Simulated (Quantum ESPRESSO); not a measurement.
# Magnetic state of NiS from several starts

A self-consistent run ends on one state, which hangs on the start. Several orders of NiS are started in Quantum ESPRESSO and their energies compared.

Method: LDA; plane waves with GBRV 1.5 LDA potentials, no spin-orbit coupling, in Quantum ESPRESSO 7.5.

The database entry behind the starting cell differs from later determinations by our own check (about 0.4 % short), so it need not match the best structure at ambient conditions.

## 1. Set-up

The structure is hexagonal, space group P6_3/mmc (No. 194). The conventional cell has a = 3.425 Å, b = 3.425 Å, c = 5.340 Å, α = 90.00°, β = 90.00°, γ = 120.00°. Nearest to Ni lie 6 S at 2.39 Å and 2 Ni at 2.67 Å. Nearest to S lie 6 Ni at 2.39 Å. Farther neighbours and most contacts between anions are not listed.

The cell comes from the Crystallography Open Database.

## 2. Start 1: ferro ++

The signs are those of the starting moments on the seeded atoms, the atoms that are given a moment.

File pw.in:

```
&CONTROL
  calculation = 'scf'
  prefix = 'pwscf'
  outdir = './tmp'
  pseudo_dir = './pseudo'
  disk_io = 'nowf'
/
&SYSTEM
  ibrav = 0
  celldm(1) = 8
  nat = 4
  ntyp = 2
  ecutwfc = 40
  ecutrho = 280
  nbnd = 35
  occupations = 'smearing'
  smearing = 'fd'
  degauss = 0.00367493
  nspin = 2
  starting_magnetization(1) = 0.1111
  starting_magnetization(2) = 0
/
&ELECTRONS
  conv_thr = 8d-09
  electron_maxstep = 150
  mixing_beta = 0.3
/
ATOMIC_SPECIES
Ni     58.6934 ni_lda_v1.4.uspp.F.UPF
S      32.0600 s_lda_v1.4.uspp.F.UPF
CELL_PARAMETERS alat
   0.8090389971054    0.0000000000000    0.0000000000000
  -0.4045194985527    0.7006483241546    0.0000000000000
   0.0000000000000    0.0000000000000    1.2613921881877
ATOMIC_POSITIONS crystal
Ni      0.0000000000    0.0000000000    0.0000000000
Ni      0.0000000000    0.0000000000    0.5000000000
S       0.3333333333    0.6666666667    0.2500000000
S       0.6666666667    0.3333333333    0.7500000000
K_POINTS automatic
6 6 6 0 0 0
```

Launch:

```console
> OMP_NUM_THREADS=1 mpirun -n 4 pw.x -nk 4 -in pw.in > pw.out
```

What it wrote:

```text
Program PWSCF v.7.5 starts

     Message from routine setup:
     using ibrav=0 with symmetry is DISCOURAGED, use correct ibrav instead

     K-points division:     npool     =       4
     Subspace diagonalization in iterative solution of the eigenvalue problem:

     G-vector sticks info
     --------------------
     sticks:   dense  smooth     PW     G-vecs:    dense   smooth      PW
     Sum         805     463    151                28913    12431    2189

     Using Slab Decomposition

     bravais-lattice index     =            0
     lattice parameter (alat)  =       8.0000  a.u.
     unit-cell volume          =     366.0915 (a.u.)^3
     number of atoms/cell      =            4
     number of atomic types    =            2
     number of electrons       =        48.00
     number of Kohn-Sham states=           35
     kinetic-energy cutoff     =      40.0000  Ry
     charge density cutoff     =     280.0000  Ry
     scf convergence threshold =      8.0E-09
     mixing beta               =       0.3000
     number of iterations used =            8  plain     mixing
     Exchange-correlation=  SLA  PZ   NOGX NOGC
                           (   1   1   0   0   0   0   0)

     celldm(1)=   8.000000  celldm(2)=   0.000000  celldm(3)=   0.000000
     celldm(4)=   0.000000  celldm(5)=   0.000000  celldm(6)=   0.000000

     crystal axes: (cart. coord. in units of alat)
               a(1) = (   0.809039   0.000000   0.000000 )
               a(2) = (  -0.404519   0.700648   0.000000 )
               a(3) = (   0.000000   0.000000   1.261392 )

     reciprocal axes: (cart. coord. in units 2 pi/alat)
               b(1) = (  1.236034  0.713625 -0.000000 )
               b(2) = (  0.000000  1.427250  0.000000 )
               b(3) = (  0.000000 -0.000000  0.792775 )

     PseudoPot. # 1 for Ni read from file:
     ni_lda_v1.4.uspp.F.UPF
     Pseudo is Ultrasoft + core correction, Zval = 18.0
     Generated by new atomic code, or converted to UPF format
     Using radial grid of  865 points,  6 beta functions with:
                l(1) =   0
                l(2) =   0
                l(3) =   1
                l(4) =   1
                l(5) =   2
                l(6) =   2
     Q(r) pseudized with 10 coefficients,  rinner =    0.980   0.980   0.980
                                                       0.980   0.980

     PseudoPot. # 2 for S  read from file:
     s_lda_v1.4.uspp.F.UPF
     Pseudo is Ultrasoft + core correction, Zval =  6.0
     Generated by new atomic code, or converted to UPF format
     Using radial grid of  907 points,  6 beta functions with:
                l(1) =   0
                l(2) =   0
                l(3) =   1
                l(4) =   1
                l(5) =   2
                l(6) =   2
     Q(r) pseudized with  8 coefficients,  rinner =    1.300   1.300   1.300
                                                       1.300   1.300

     atomic species   valence    mass     pseudopotential
     Ni               18.00    58.69340     Ni( 1.00)
     S                 6.00    32.06000     S ( 1.00)

     Starting magnetic structure
     atomic species   magnetization
     Ni              0.111
     S               0.000

     24 Sym. Ops., with inversion, found (12 have fractional translation)

   Cartesian axes

     site n.     atom                  positions (alat units)
         1        Ni     tau(   1) = (   0.0000000   0.0000000   0.0000000  )
         2        Ni     tau(   2) = (   0.0000000   0.0000000   0.6306961  )
         3        S      tau(   3) = (  -0.0000000   0.4670989   0.3153480  )
         4        S      tau(   4) = (   0.4045195   0.2335494   0.9460441  )

     number of k points=    28  Fermi-Dirac smearing, width (Ry)=  0.0037
                       cart. coord. in units 2pi/alat
        k(    1) = (   0.0000000   0.0000000   0.0000000), wk =   0.0046296
        k(    2) = (   0.0000000   0.0000000   0.1321291), wk =   0.0092593
        k(    3) = (   0.0000000   0.0000000   0.2642583), wk =   0.0092593
        k(    4) = (   0.0000000   0.0000000  -0.3963874), wk =   0.0046296
        k(    5) = (   0.0000000   0.2378749   0.0000000), wk =   0.0277778
        [... 23 further k-points ...]

     Dense  grid:    28913 G-vectors     FFT dimensions: (  36,  36,  54)

     Smooth grid:    12431 G-vectors     FFT dimensions: (  27,  27,  48)

     Check: negative core charge=   -0.000010
     Generating pointlists ...
     new r_m :   0.2325 (alat units)  1.8598 (a.u.) for type    1
     new r_m :   0.2325 (alat units)  1.8598 (a.u.) for type    2

     Initial potential from superposition of free atoms

     starting charge      43.9999, renormalised to      48.0000
     Starting wfcs are   34 randomized atomic wfcs +    1 random wfcs

     Self-consistent Calculation

     iteration #  1     ecut=    40.00 Ry     beta= 0.30
     Davidson diagonalization with overlap
     ethr =  1.00E-02,  avg # of iterations =  6.5

     total energy              =    -702.43283488 Ry
     estimated scf accuracy    <      99.19450053 Ry

     total magnetization       =     0.26 Bohr mag/cell
     absolute magnetization    =     0.42 Bohr mag/cell

     iteration #  2     ecut=    40.00 Ry     beta= 0.30
     Davidson diagonalization with overlap
     ethr =  1.00E-02,  avg # of iterations =  3.0

     total energy              =    -734.24127501 Ry
     estimated scf accuracy    <      33.83052378 Ry

     total magnetization       =     0.14 Bohr mag/cell
     absolute magnetization    =     0.19 Bohr mag/cell

     iteration #  3     ecut=    40.00 Ry     beta= 0.30
     Davidson diagonalization with overlap
     ethr =  1.00E-02,  avg # of iterations =  2.0

     total energy              =    -733.77113928 Ry
     estimated scf accuracy    <       7.55829890 Ry

     total magnetization       =     0.34 Bohr mag/cell
     absolute magnetization    =     0.39 Bohr mag/cell

     [... further iterations left out ...]

     iteration # 13     ecut=    40.00 Ry     beta= 0.30
     Davidson diagonalization with overlap
     ethr =  1.80E-06,  avg # of iterations =  1.5

     total energy              =    -734.67784008 Ry
     estimated scf accuracy    <       0.00008220 Ry

     total magnetization       =    -0.02 Bohr mag/cell
     absolute magnetization    =     0.02 Bohr mag/cell

     iteration # 14     ecut=    40.00 Ry     beta= 0.30
     Davidson diagonalization with overlap
     ethr =  1.71E-07,  avg # of iterations =  1.6

     total energy              =    -734.67785495 Ry
     estimated scf accuracy    <       0.00000050 Ry

     total magnetization       =    -0.00 Bohr mag/cell
     absolute magnetization    =     0.00 Bohr mag/cell

     iteration # 15     ecut=    40.00 Ry     beta= 0.30
     Davidson diagonalization with overlap
     ethr =  1.04E-09,  avg # of iterations =  4.5

     total energy              =    -734.67785522 Ry
     estimated scf accuracy    <       0.00000008 Ry

     total magnetization       =    -0.00 Bohr mag/cell
     absolute magnetization    =     0.00 Bohr mag/cell

     iteration # 16     ecut=    40.00 Ry     beta= 0.30
     Davidson diagonalization with overlap
     ethr =  1.76E-10,  avg # of iterations =  2.1

     Magnetic moment per site  (integrated on atomic sphere of radius R)
     atom   1 (R=0.232)  charge= 16.4571  magn=  0.0002
     atom   2 (R=0.232)  charge= 16.4571  magn=  0.0002
     atom   3 (R=0.232)  charge=  4.0156  magn=  0.0001
     atom   4 (R=0.232)  charge=  4.0156  magn=  0.0001

     End of self-consistent calculation

     [... lines left out ...]
     the Fermi energy is    12.5430 ev

!    total energy              =    -734.67785529 Ry
     estimated scf accuracy    <          7.5E-09 Ry
     smearing contrib. (-TS)   =      -0.00167518 Ry
     internal energy E=F+TS    =    -734.67618010 Ry

     The total energy is F=E-TS. E is the sum of the following terms:
     one-electron contribution =    -519.40194916 Ry
     hartree contribution      =     284.18875730 Ry
     xc contribution           =     -87.06010845 Ry
     ewald contribution        =    -412.40287979 Ry

     total magnetization       =     0.00 Bohr mag/cell
     absolute magnetization    =     0.00 Bohr mag/cell

     convergence has been achieved in  16 iterations

=------------------------------------------------------------------------------=
   JOB DONE.
=------------------------------------------------------------------------------=
```

Wall time 24 s (4 MPI ranks of Arm Neoverse V2, shared host); peak memory 0.39 GiB.

Spin moment in the atom's sphere by atom:

| atom | spin moment in the atom's sphere (μB) |
| --- | --- |
| Ni1 | 0.0002 |
| Ni2 | 0.0002 |
| S3 | 0.0001 |
| S4 | 0.0001 |

Numbers from this step:

- smearing term TS: 0.02279 eV
- magnetization: 0 μB
- absolute magnetization: 0 μB
- final state: non-magnetic

Valence density in the ac plane at fractional y = 0.000, with atoms of Ni within 0.2 Å of it. It is the smooth field of the valence electrons, not physical close to the nuclei.

Ten steps, logarithmic in the rise over the least value, from '0' (0 e/Å³) to '9' (38 e/Å³), each cell a mean:
```
98620000001369
76310000000246
33110000000123
11000011000001
00000011100000
00000011100000
11000001000001
43210000000124
87420000001257
99620000001379
99630000001379
87520000001258
54210000000134
21100000000011
00000011100000
00000011100000
00000011100000
22100000000112
65310000000135
98520000001368
99631000001479
```
Columns run along a (3.4 Å), rows up along c (5.3 Å). Atoms in or near the plane, at fractional coordinates: Ni at (0.00, 0.00), Ni at (0.00, 0.50).

## 3. Start 2: antiferro q=(0,1/2,0) +−−+

This order needs a doubled cell of 8 atoms. The wavevector q is in fractions of the reciprocal vectors of the crystal's primitive cell, as the cells of these inputs are built from it; moments change sign between cells as cos(2π q·R).

File pw.in:

```
&CONTROL
  calculation = 'scf'
  prefix = 'pwscf'
  outdir = './tmp'
  pseudo_dir = './pseudo'
  disk_io = 'nowf'
/
&SYSTEM
  ibrav = 0
  celldm(1) = 8
  nat = 8
  ntyp = 3
  ecutwfc = 40
  ecutrho = 280
  nbnd = 61
  occupations = 'smearing'
  smearing = 'fd'
  degauss = 0.00367493
  nspin = 2
  starting_magnetization(1) = 0.1111
  starting_magnetization(2) = -0.1111
  starting_magnetization(3) = 0
/
&ELECTRONS
  conv_thr = 1.6d-08
  electron_maxstep = 150
  mixing_beta = 0.3
/
ATOMIC_SPECIES
Ni1    58.6934 ni_lda_v1.4.uspp.F.UPF
Ni2    58.6934 ni_lda_v1.4.uspp.F.UPF
S      32.0600 s_lda_v1.4.uspp.F.UPF
CELL_PARAMETERS alat
   0.8090389971054    0.0000000000000    0.0000000000000
  -0.8090389971054    1.4012966483092    0.0000000000000
   0.0000000000000    0.0000000000000    1.2613921881877
ATOMIC_POSITIONS crystal
Ni1     0.0000000000    0.0000000000    0.0000000000
Ni2     0.0000000000    0.5000000000    0.0000000000
Ni2     0.0000000000    0.0000000000    0.5000000000
Ni1     0.0000000000    0.5000000000    0.5000000000
S       0.3333333333    0.3333333334    0.2500000000
S       0.3333333333    0.8333333333    0.2500000000
S       0.6666666667    0.1666666666    0.7500000000
S       0.6666666667    0.6666666666    0.7500000000
K_POINTS automatic
6 3 6 0 0 0
```

What it wrote:

```text
[banner, memory and clock lines left out]
Program PWSCF v.7.5 starts

     Message from routine setup:
     using ibrav=0 with symmetry is DISCOURAGED, use correct ibrav instead

     bravais-lattice index     =            0
     lattice parameter (alat)  =       8.0000  a.u.
     unit-cell volume          =     732.1830 (a.u.)^3
     number of atoms/cell      =            8
     number of atomic types    =            3
     number of electrons       =        96.00
     number of Kohn-Sham states=           61
     kinetic-energy cutoff     =      40.0000  Ry
     charge density cutoff     =     280.0000  Ry
     scf convergence threshold =      1.6E-08
     mixing beta               =       0.3000
     number of iterations used =            8  plain     mixing
     Exchange-correlation=  SLA  PZ   NOGX NOGC
                           (   1   1   0   0   0   0   0)

     celldm(1)=   8.000000  celldm(2)=   0.000000  celldm(3)=   0.000000
     celldm(4)=   0.000000  celldm(5)=   0.000000  celldm(6)=   0.000000

     crystal axes: (cart. coord. in units of alat)
               a(1) = (   0.809039   0.000000   0.000000 )
               a(2) = (  -0.809039   1.401297   0.000000 )
               a(3) = (   0.000000   0.000000   1.261392 )

     reciprocal axes: (cart. coord. in units 2 pi/alat)
               b(1) = (  1.236034  0.713625 -0.000000 )
               b(2) = (  0.000000  0.713625  0.000000 )
               b(3) = (  0.000000 -0.000000  0.792775 )

     PseudoPot. # 1 for Ni read from file:
     ni_lda_v1.4.uspp.F.UPF
     Pseudo is Ultrasoft + core correction, Zval = 18.0

     PseudoPot. # 2 for Ni read from file:
     ni_lda_v1.4.uspp.F.UPF
     Pseudo is Ultrasoft + core correction, Zval = 18.0

     PseudoPot. # 3 for S  read from file:
     s_lda_v1.4.uspp.F.UPF
     Pseudo is Ultrasoft + core correction, Zval =  6.0

     atomic species   valence    mass     pseudopotential
     Ni1              18.00    58.69340     Ni( 1.00)
     Ni2              18.00    58.69340     Ni( 1.00)
     S                 6.00    32.06000     S ( 1.00)

     Starting magnetic structure
     atomic species   magnetization
     Ni1             0.111
     Ni2            -0.111
     S               0.000

      8 Sym. Ops., with inversion, found ( 4 have fractional translation)

   Cartesian axes

     site n.     atom                  positions (alat units)
         1        Ni1    tau(   1) = (   0.0000000   0.0000000   0.0000000  )
         2        Ni2    tau(   2) = (  -0.4045195   0.7006483   0.0000000  )
         3        Ni2    tau(   3) = (   0.0000000   0.0000000   0.6306961  )
         4        Ni1    tau(   4) = (  -0.4045195   0.7006483   0.6306961  )
         5        S      tau(   5) = (  -0.0000000   0.4670989   0.3153480  )
         6        S      tau(   6) = (  -0.4045195   1.1677472   0.3153480  )
         7        S      tau(   7) = (   0.4045195   0.2335494   0.9460441  )
         8        S      tau(   8) = (   0.0000000   0.9341978   0.9460441  )

     number of k points=    32  Fermi-Dirac smearing, width (Ry)=  0.0037
                       cart. coord. in units 2pi/alat
        k(    1) = (   0.0000000   0.0000000   0.0000000), wk =   0.0092593
        k(    2) = (   0.0000000   0.0000000   0.1321291), wk =   0.0185185
        k(    3) = (   0.0000000   0.0000000   0.2642583), wk =   0.0185185
        k(    4) = (   0.0000000   0.0000000  -0.3963874), wk =   0.0092593
        k(    5) = (   0.0000000   0.2378749   0.0000000), wk =   0.0185185
        [... 27 further k-points ...]

     Dense  grid:    57893 G-vectors     FFT dimensions: (  36,  72,  54)

     Smooth grid:    24935 G-vectors     FFT dimensions: (  27,  54,  48)

     Check: negative core charge=   -0.000010
     Generating pointlists ...
     new r_m :   0.2325 (alat units)  1.8598 (a.u.) for type    1
     new r_m :   0.2325 (alat units)  1.8598 (a.u.) for type    2
     new r_m :   0.2325 (alat units)  1.8598 (a.u.) for type    3

     Initial potential from superposition of free atoms

     starting charge      87.9999, renormalised to      96.0000
     Starting wfcs are   68 randomized atomic wfcs

     Self-consistent Calculation

     iteration #  1     ecut=    40.00 Ry     beta= 0.30
     Davidson diagonalization with overlap
     ethr =  1.00E-02,  avg # of iterations =  6.5

     total energy              =   -1405.06280180 Ry
     estimated scf accuracy    <     197.93632006 Ry

     total magnetization       =    -0.00 Bohr mag/cell
     absolute magnetization    =     1.09 Bohr mag/cell

     iteration #  2     ecut=    40.00 Ry     beta= 0.30
     Davidson diagonalization with overlap
     ethr =  1.00E-02,  avg # of iterations =  3.9

     total energy              =   -1468.47383451 Ry
     estimated scf accuracy    <      67.45397117 Ry

     total magnetization       =    -0.00 Bohr mag/cell
     absolute magnetization    =     0.37 Bohr mag/cell

     [... further iterations left out ...]

     iteration # 17     ecut=    40.00 Ry     beta= 0.30
     Davidson diagonalization with overlap
     ethr =  2.26E-10,  avg # of iterations =  5.7

     total energy              =   -1469.35571055 Ry
     estimated scf accuracy    <       0.00000009 Ry

     total magnetization       =     0.00 Bohr mag/cell
     absolute magnetization    =     0.00 Bohr mag/cell

     iteration # 18     ecut=    40.00 Ry     beta= 0.30
     Davidson diagonalization with overlap
     ethr =  9.12E-11,  avg # of iterations =  2.2

     Magnetic moment per site  (integrated on atomic sphere of radius R)
     atom   1 (R=0.232)  charge= 16.4571  magn= -0.0000
     atom   2 (R=0.232)  charge= 16.4571  magn=  0.0000
     atom   3 (R=0.232)  charge= 16.4571  magn=  0.0000
     atom   4 (R=0.232)  charge= 16.4571  magn= -0.0000
     atom   5 (R=0.232)  charge=  4.0157  magn=  0.0000
     atom   6 (R=0.232)  charge=  4.0157  magn=  0.0000
     atom   7 (R=0.232)  charge=  4.0157  magn=  0.0000
     atom   8 (R=0.232)  charge=  4.0157  magn=  0.0000

     End of self-consistent calculation

     [... lines left out ...]
     the Fermi energy is    12.5430 ev

!    total energy              =   -1469.35571058 Ry
     estimated scf accuracy    <          7.4E-09 Ry
     smearing contrib. (-TS)   =      -0.00335034 Ry
     internal energy E=F+TS    =   -1469.35236024 Ry

     The total energy is F=E-TS. E is the sum of the following terms:
     one-electron contribution =   -1038.80147299 Ry
     hartree contribution      =     568.37487297 Ry
     xc contribution           =    -174.12000065 Ry
     ewald contribution        =    -824.80575957 Ry

     total magnetization       =     0.00 Bohr mag/cell
     absolute magnetization    =     0.00 Bohr mag/cell

     convergence has been achieved in  18 iterations
```

Run time: 2.1 min. Hardware: 4 MPI ranks; peak memory 0.73 GiB.

The spin moment in the atom's sphere vanishes on all atoms.

This step gave:

```
smearing term TS       : 0.04558 eV
magnetization          : 0 μB
absolute magnetization : 0 μB
final state            : non-magnetic
```

Valence density in the bc plane at fractional x = 0.000, with atoms of Ni within 0.2 Å of it. It is the smooth field of the valence electrons, not physical close to the nuclei.

Ten steps, logarithmic in the rise over the least value, from '0' (0 e/Å³) to '9' (37 e/Å³), each cell a mean:
```
9620000269841000148
4210000124310000013
1000110000000010000
0000110000000111000
2100000012210000011
7410000147630000026
9720000279951000149
9620000269841000148
4210000124410000014
1000110001000010000
0000110000000111000
2100000012110000001
7410000147630000026
9720000279951000149
```
Columns run along b (6.9 Å), rows up along c (5.3 Å). Atoms in or near the plane, at fractional coordinates: Ni at (0.00, 0.00), Ni at (0.50, 0.00), Ni at (0.00, 0.50), Ni at (0.50, 0.50).

[end of part 1 of 2]

[Logs and program files are shortened in this print: banners, set-up blocks, solver, clock and traceback lines can be left out without a mark of their own.]

[Logs are printed without paths, hosts, clocks, repeated set-up lines and the standing remarks that a program may print on its own settings, such as how far it seeks lower states.]

[Hosts, paths, dates, database ids (printed as entryN), source tags and the programs' standing remarks are cut or masked in the printed files.]

[Where a cell is said to come from a database of computed structures, the database is the Materials Project.]
